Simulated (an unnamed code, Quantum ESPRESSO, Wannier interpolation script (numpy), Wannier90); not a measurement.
# Berry curvature and Hall response of 1T MnS2 monolayer, part 2 of 2

Wanted: a Wannier model of 1T MnS2 monolayer with spin–orbit coupling, checked against the run, and its Hall response.

unnamed code; PBE with U = 4 eV on Mn, plane waves, spinors with spin–orbit coupling; Wannier interpolation.

So far. Step 4 (The state with spin–orbit coupling): The run ends ferromagnetic, in the typed pattern. Step 5 (Topological invariants): All planes carry Chern number 0, so the filled bands give no quantised Hall current.

## (7) Sums over the zone

Level of this step: Wannier interpolation of PBE+U plane-wave DFT on spinors with spin-orbit coupling, norm-conserving fully relativistic potentials; rigid bands, intrinsic parts; majority spin along the axis (Wannier interpolation script (numpy)).

The Berry curvature peaks sharply where spin–orbit coupling splits states near the Fermi energy, so the sum is repeated on finer meshes, and a temperature smooths the occupation step.

A script picks the subspace from the projections, lowers the spread by a short descent, and takes spin and orbital operators from the orthonormalised projections. Pairs of states closer than 0.02 eV are damped in the spin and orbital sums (the key broadening serves the optics alone). Meshes are rounded to multiples of the Wannier mesh, and the results are averaged over the point group, which imposes its zeros and equalities. The tops of the windows are set anew from the energies on the Wannier mesh. The cell holds 15.8 Å along the normal, vacuum included. Logs give S/cm of that cell; tables and results give the sheet's conductance, and components with a current or field along the normal have no meaning. The axis is that of the majority spin, which the programs print as a positive magnetization.

berry.in reads:

```
seed = w
model = projections
fermi_energy = -1.27656
temperature = 300
threads = 4
moments = 0.000 0.000 3.534  -0.000 -0.000 -0.264  -0.000 -0.000 -0.264
meshes = 55 55 1  115 115 1  175 175 1
reduce_mesh = true
outer_window = -15.35 10.40
frozen_window = -15.35 1.76
subspace_iterations = 15
spread_steps = 150
start = atomic
broadening = 0.1
plane = -0.5 -0.5 -0.0  1 0 0  0 1 0
plane_points = 61
tight_binding_limit = true
bands_file = bands.tsv
path = 0 0 0  0.5 0 -0  0.33333333 0.33333333 -0  0 0 0
check_window = 1.53
```

Launch:

```sh
python berry.py berry.in
```

Log:

```text
Wannier interpolation of Berry-phase quantities

 bands 60, functions 28, k-points 25 (5 5 1), neighbours 8
 states in the outer window: 46 to 51; frozen: 23 to 24
 subspace: Omega_I = 29.0491 A^2 after 15 iterations; least singular value of the projections 3.31e-01; spread descent 150 steps; share on the trial orbitals 0.9830
 total spread 34.5557 A^2
   n      centre (A)                     spread (A^2)
   1    0.0000    0.0000    7.9100     3.4103
   2    0.0000    0.0000    7.9100     3.9282
   3    0.0000    0.0000    7.9100     0.5638
   4    0.0000    0.0000    7.9100     0.9147
   5    0.0000    0.0000    7.9100     0.5733
   6    0.0000    0.0000    7.9100     0.8190
[...]
sums are averaged over 12 operations of the point group (6 with time reversal)

 bands on the path within 1.53 eV of the Fermi level: miss against the run's own, r.m.s. 13.1 meV, largest 41 meV (390 levels)
 model ready after 3 s

 anomalous Hall conductivity at the Fermi level (S/cm)
   mesh            T = 0: yz          zx          xy    |  T: yz          zx          xy       seconds   points summed
   55   55    1          0.0         0.0         0.0  |         0.0         0.0        -9.1       1.3      3025
  115  115    1          0.0         0.0         0.3  |         0.0         0.0        -9.0       0.6      1400
  175  175    1          0.0         0.0         0.3  |         0.0         0.0        -9.2       1.2      3000
 mesh 55 55 1: spin Hall z:xy x:yz y:zx       4.3      -1.1      -1.3; orbital    -320.7    -104.7    -192.5; Nernst   0.000   0.000  -0.230
 mesh 115 115 1: spin Hall z:xy x:yz y:zx       4.3      -1.1      -1.3; orbital    -319.5    -104.6    -192.9; Nernst   0.000   0.000  -0.237
 mesh 175 175 1: spin Hall z:xy x:yz y:zx       4.4      -1.1      -1.3; orbital    -319.6    -104.6    -192.9; Nernst   0.000   0.000  -0.242
 without the off-diagonal position elements, mesh 115 115 1, at T:         0.0         0.0        -9.0
 largest part removed by the averaging on the shifted mesh 55 55 1 (noise of model and mesh): ahc 0, shc 0, ohc 7

 at the Fermi level, T = 300 K: states below 19.008, density of states 0.306 /eV a cell
 anomalous Nernst conductivity yz zx xy (A/(m K)):     0.000     0.000    -0.242
 plasma energies xx yy zz (eV):    0.445    0.445    0.000
 spin moment of the model (muB):    0.000    0.000    2.982
 orbital moment about the atoms (muB):   0.0000   0.0000   0.0001
 spin Hall conductivity ((hbar/e) S/cm); rows current, columns field
   x         0.2        0.0        0.0
             0.0       -0.2       -1.1
             0.0        1.3        0.0
   y         0.0       -0.2        1.1
            -0.2        0.0        0.0
            -1.3        0.0        0.0
   z         0.0        4.4        0.0
            -4.4        0.0        0.0
             0.0        0.0        0.0
 orbital (atom-centred) Hall conductivity ((hbar/e) S/cm); rows current, columns field
   x        -0.8        0.0        0.0
             0.0        0.8     -104.6
             0.0      192.9        0.0
   y         0.0        0.8      104.6
             0.8        0.0        0.0
          -192.9        0.0        0.0
   z         0.0     -319.6        0.0
           319.6        0.0        0.0
             0.0        0.0        0.0
[...]
curvature map on 61 x 61 points: largest |Omega| x y z (A^2)        0.2        0.2        3.2

 done after 9 s
```

It took 9.2 s on 4 threads of Arm Neoverse V1, shared host; peak memory 0.13 GiB.

The coarse mesh showed a gap, so the Fermi energy was left as typed; on the dense mesh the bands cross it and the electron count is off, so these sums are not taken as properties.

This step gave:

- least singular value of the projections: 0.3310
- miss along the path near the Fermi energy, r.m.s.: 0.01307 eV
- miss along the path near the Fermi energy, largest: 0.04144 eV

## (8) The same on the program's own minimised functions

The Hall conductivity doesn't hang on the choice of functions if both span the same states, so a second set is a check.

berry.in reads:

```
seed = w
model = tb_file
fermi_energy = -1.27656
temperature = 300
threads = 4
moments = 0.000 0.000 3.534  -0.000 -0.000 -0.264  -0.000 -0.000 -0.264
meshes = 55 55 1  115 115 1
all_quantities = false
reduce_mesh = true
bands_file = bands.tsv
path = 0 0 0  0.5 0 -0  0.33333333 0.33333333 -0  0 0 0
check_window = 1.53
```

Launch:

```sh
python berry.py berry.in
```

Log:

```text
Wannier interpolation of Berry-phase quantities

 model read from w_tb: 28 functions, 43 lattice vectors, mesh 5 5 1
 total spread 33.6391 A^2
   n      centre (A)                     spread (A^2)
   1    0.0000    0.0000    7.9100     3.2958
   2    0.0000    0.0000    7.9100     3.6582
   3    0.0000    0.0000    7.9100     0.5631
   4    0.0000    0.0000    7.9100     0.9561
   5    0.0000    0.0000    7.9100     0.5731
   6    0.0000    0.0000    7.9100     0.7835
[...]
sums are averaged over 12 operations of the point group (6 with time reversal)

 bands on the path within 1.53 eV of the Fermi level: miss against the run's own, r.m.s. 15.7 meV, largest 68 meV (390 levels)
 model ready after 0 s

 anomalous Hall conductivity at the Fermi level (S/cm)
   mesh            T = 0: yz          zx          xy    |  T: yz          zx          xy       seconds   points summed
   55   55    1          0.0         0.0         0.0  |         0.0         0.0        -9.9       0.5      3025
  115  115    1          0.0         0.0        -0.1  |         0.0         0.0        -9.8       0.3      1400
 largest part removed by the averaging on the shifted mesh 55 55 1 (noise of model and mesh): ahc 0

 at the Fermi level, T = 300 K: states below 19.008, density of states 0.309 /eV a cell
 anomalous Nernst conductivity yz zx xy (A/(m K)):     0.000     0.000    -0.249

[...]
done after 1 s
```

Elapsed: 1.5 s, on 4 threads; peak memory 0.1 GiB.

## (9) Another try

One choice of the model is changed to see whether the results hang on it: a long subspace iteration.

berry.in: that of step 8 with these lines changed.

```diff
@@ -1,3 +1,3 @@
 seed = w
-model = tb_file
+model = projections
 fermi_energy = -1.27656
@@ -7,4 +7,9 @@
 meshes = 55 55 1  115 115 1
-all_quantities = false
 reduce_mesh = true
+outer_window = -15.35 10.40
+frozen_window = -15.35 1.76
+spread_steps = 150
+start = atomic
+broadening = 0.1
+subspace_iterations = 120
 bands_file = bands.tsv
```

Launch:

```sh
python berry.py berry.in
```

Log:

```text
Wannier interpolation of Berry-phase quantities

 bands 60, functions 28, k-points 25 (5 5 1), neighbours 8
 states in the outer window: 46 to 51; frozen: 23 to 24
 subspace: Omega_I = 29.0289 A^2 after 62 iterations; least singular value of the projections 3.27e-01; spread descent 150 steps; share on the trial orbitals 0.9809
 total spread 34.5912 A^2
   n      centre (A)                     spread (A^2)
   1    0.0000    0.0000    7.9100     3.3894
   2    0.0000    0.0000    7.9100     3.9871
   3    0.0000    0.0000    7.9100     0.5654
   4    0.0000    0.0000    7.9100     0.9067
   5    0.0000    0.0000    7.9100     0.5707
   6    0.0000    0.0000    7.9100     0.8214
[...]
sums are averaged over 12 operations of the point group (6 with time reversal)

 bands on the path within 1.53 eV of the Fermi level: miss against the run's own, r.m.s. 13.7 meV, largest 42 meV (390 levels)
 model ready after 4 s

 anomalous Hall conductivity at the Fermi level (S/cm)
   mesh            T = 0: yz          zx          xy    |  T: yz          zx          xy       seconds   points summed
   55   55    1          0.0         0.0         0.0  |         0.0         0.0        -9.5       1.3      3025
  115  115    1          0.0         0.0         0.3  |         0.0         0.0        -9.2       0.6      1400
 mesh 55 55 1: spin Hall z:xy x:yz y:zx       4.6      -1.1      -1.3; orbital    -324.0     -98.3    -191.8; Nernst   0.000   0.000  -0.242
 mesh 115 115 1: spin Hall z:xy x:yz y:zx       4.5      -1.1      -1.3; orbital    -322.5     -98.2    -191.8; Nernst   0.000   0.000  -0.245
 largest part removed by the averaging on the shifted mesh 55 55 1 (noise of model and mesh): ahc 0, shc 0, ohc 7

 at the Fermi level, T = 300 K: states below 19.006, density of states 0.261 /eV a cell
 anomalous Nernst conductivity yz zx xy (A/(m K)):     0.000     0.000    -0.245
 plasma energies xx yy zz (eV):    0.415    0.415    0.000
 spin moment of the model (muB):    0.000    0.000    2.980
 orbital moment about the atoms (muB):   0.0000   0.0000   0.0001
 spin Hall conductivity ((hbar/e) S/cm); rows current, columns field
   x         0.2        0.0        0.0
             0.0       -0.2       -1.1
             0.0        1.3        0.0
   y         0.0       -0.2        1.1
            -0.2        0.0        0.0
            -1.3        0.0        0.0
   z         0.0        4.5        0.0
            -4.5        0.0        0.0
             0.0        0.0        0.0
 orbital (atom-centred) Hall conductivity ((hbar/e) S/cm); rows current, columns field
   x        -9.3        0.0        0.0
             0.0        9.3      -98.2
             0.0      191.8        0.0
   y         0.0        9.3       98.2
             9.3        0.0        0.0
          -191.8        0.0        0.0
   z         0.0     -322.5        0.0
           322.5        0.0        0.0
             0.0        0.0        0.0
[...]
done after 6 s
```

It took 6.7 s on 4 threads; peak memory 0.11 GiB.

Numbers from this step:

| Item | Value |
| --- | --- |
| gauge-invariant spread | 29.03 Å² |
| miss along the path near the Fermi energy, r.m.s. | 0.01375 eV |
| miss along the path near the Fermi energy, largest | 0.04190 eV |
| total spread | 34.59 Å² |

On the same mesh the Hall value goes from -0.0367 to -0.0376 e²/h; both are small. The Nernst value goes from -0.38 to -0.39 nA/K.

## (10) A variant

One choice of the model is changed to see whether the results hang on it: neither subspace iterations nor spread descent (projections alone).

berry.in: that of step 9 with these lines changed.

```diff
@@ -10,6 +10,6 @@
 frozen_window = -15.35 1.76
-spread_steps = 150
 start = atomic
 broadening = 0.1
-subspace_iterations = 120
+spread_steps = 0
+subspace_iterations = 0
 bands_file = bands.tsv
```

Launch:

```sh
python berry.py berry.in
```

Log:

```text
Wannier interpolation of Berry-phase quantities

 bands 60, functions 28, k-points 25 (5 5 1), neighbours 8
 states in the outer window: 46 to 51; frozen: 23 to 24
 subspace: Omega_I = 30.6253 A^2 [...]; least singular value of the projections 3.48e-01; [...]; share on the trial orbitals 0.9906
 total spread 40.7889 A^2
   n      centre (A)                     spread (A^2)
   1    0.0000    0.0000    7.9100     3.9179
   2    0.0000    0.0000    7.9100     4.4907
   3    0.0000    0.0000    7.9100     0.5622
   4    0.0000    0.0000    7.9100     0.9649
   5    0.0000    0.0000    7.9100     0.5636
   6    0.0000    0.0000    7.9100     0.8363
[...]
sums are averaged over 12 operations of the point group (6 with time reversal)

 bands on the path within 1.53 eV of the Fermi level: miss against the run's own, r.m.s. 13.2 meV, largest 58 meV (391 levels)
 model ready after 0 s

 anomalous Hall conductivity at the Fermi level (S/cm)
   mesh            T = 0: yz          zx          xy    |  T: yz          zx          xy       seconds   points summed
   55   55    1          0.0         0.0         0.0  |         0.0         0.0        -8.0       1.3      3025
  115  115    1          0.0         0.0         0.0  |         0.0         0.0        -7.7       0.6      1400
 mesh 55 55 1: spin Hall z:xy x:yz y:zx       4.3      -1.2      -1.0; orbital    -303.3    -133.7    -134.6; Nernst   0.000   0.000  -0.200
 mesh 115 115 1: spin Hall z:xy x:yz y:zx       4.2      -1.2      -1.0; orbital    -303.1    -133.7    -134.5; Nernst   0.000   0.000  -0.193
 largest part removed by the averaging on the shifted mesh 55 55 1 (noise of model and mesh): ahc 0, shc 0, ohc 0

 at the Fermi level, T = 300 K: states below 19.006, density of states 0.245 /eV a cell
 anomalous Nernst conductivity yz zx xy (A/(m K)):     0.000     0.000    -0.193
 plasma energies xx yy zz (eV):    0.410    0.410    0.000
 spin moment of the model (muB):    0.000    0.000    2.980
 orbital moment about the atoms (muB):   0.0000   0.0000   0.0002
 spin Hall conductivity ((hbar/e) S/cm); rows current, columns field
   x         0.3        0.0        0.0
             0.0       -0.3       -1.2
             0.0        1.0        0.0
   y         0.0       -0.3        1.2
            -0.3        0.0        0.0
            -1.0        0.0        0.0
   z         0.0        4.2        0.0
            -4.2        0.0        0.0
             0.0        0.0        0.0
 orbital (atom-centred) Hall conductivity ((hbar/e) S/cm); rows current, columns field
   x        33.1        0.0        0.0
             0.0      -33.1     -133.7
             0.0      134.5        0.0
   y         0.0      -33.1      133.7
           -33.1        0.0        0.0
          -134.5        0.0        0.0
   z         0.0     -303.1        0.0
           303.1        0.0        0.0
             0.0        0.0        0.0
[...]
done after 2 s
```

Wall time 2.7 s (4 threads); peak memory 0.11 GiB.

Numbers from this step:

| Property | Result |
| --- | --- |
| gauge-invariant spread | 30.63 Å² |
| miss along the path near the Fermi energy, r.m.s. | 0.01319 eV |
| miss along the path near the Fermi energy, largest | 0.05811 eV |
| total spread | 40.79 Å² |

On the same mesh the Hall value goes from -0.0367 to -0.0315 e²/h; both are small. The Nernst value goes from -0.38 to -0.31 nA/K.

## (11) Results

* Hall conductivities: none obtained

What this shows: No Hall value is taken from this chain: the electron count at the typed Fermi energy is off, as told above.

[Logs and program files are shortened in this print: banners, set-up blocks, solver, clock and traceback lines can be left out without a mark of their own.]

[Logs are printed without paths, hosts, clocks, repeated set-up lines and the standing remarks that a program may print on its own settings, such as how far it seeks lower states.]

[Hosts, paths, dates, database ids (printed as entryN), source tags and the programs' standing remarks are cut or masked in the printed files.]

[Where a cell is said to come from a database of computed structures, the database is the Materials Project.]

[Lattice constants of own cells that a recipe calls measured were typed without a cited source.]

[This study's Quantum ESPRESSO runs used version 7.5.]
